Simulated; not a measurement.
```cif
data_cacr
_symmetry_space_group_name_H-M 'Fm-3m'
_symmetry_Int_Tables_number 225
_cell_length_a 6.1110
_cell_length_b 6.1110
_cell_length_c 6.1110
_cell_angle_alpha 90.000
_cell_angle_beta 90.000
_cell_angle_gamma 90.000
_cell_volume 228.21
loop_
_atom_site_label
_atom_site_type_symbol
_atom_site_symmetry_multiplicity
_atom_site_Wyckoff_symbol
_atom_site_fract_x
_atom_site_fract_y
_atom_site_fract_z
_atom_site_occupancy
Cr1 Cr 4 b 0.50000 0.00000 0.00000 1
Ca1 Ca 4 a 0.00000 0.00000 0.00000 1
_calc_subject 'CaCr: relaxing a made-up structure'
_calc_method 'DFT, PBEsol, plane-wave PAW, files of the set soft_1, scalar-relativistic, ferromagnetic start, cell and ions relaxed at zero pressure; PAW set soft_1'
_calc_program 'unnamed code'
_calc_settings 'cutoff 420 eV, 8×8×8 k-mesh, Fermi-Dirac occupations, smearing width 0.05 eV, collinear spin, PAW set soft 1, starting moments 3 0 μB'
_calc_cost '1 run, 8.5 s in all on 4 threads of Arm Neoverse V1, shared host (the runs of this entry)'
_calc_notes 'The run is spin-polarised, with a total moment of 4.51 μB a cell (absolute 4.60).'
_calc_space_group_relaxed 'Fm-3m'
_calc_conventional_cell 'a = 6.111, b = 6.111, c = 6.111 Å; α = 90.0°, β = 90.0°, γ = 90.0°'
_calc_volume_per_atom '28.53 Å³ (guess 21.13)'
_calc_total_moment '4.51 μB in the cell of 2 atoms'
```

[Logs are printed without paths, hosts, clocks, repeated set-up lines and the standing remarks that a program may print on its own settings, such as how far it seeks lower states.]

[Hosts, paths, dates, database ids (printed as entryN), source tags and the programs' standing remarks are cut or masked in the printed files.]
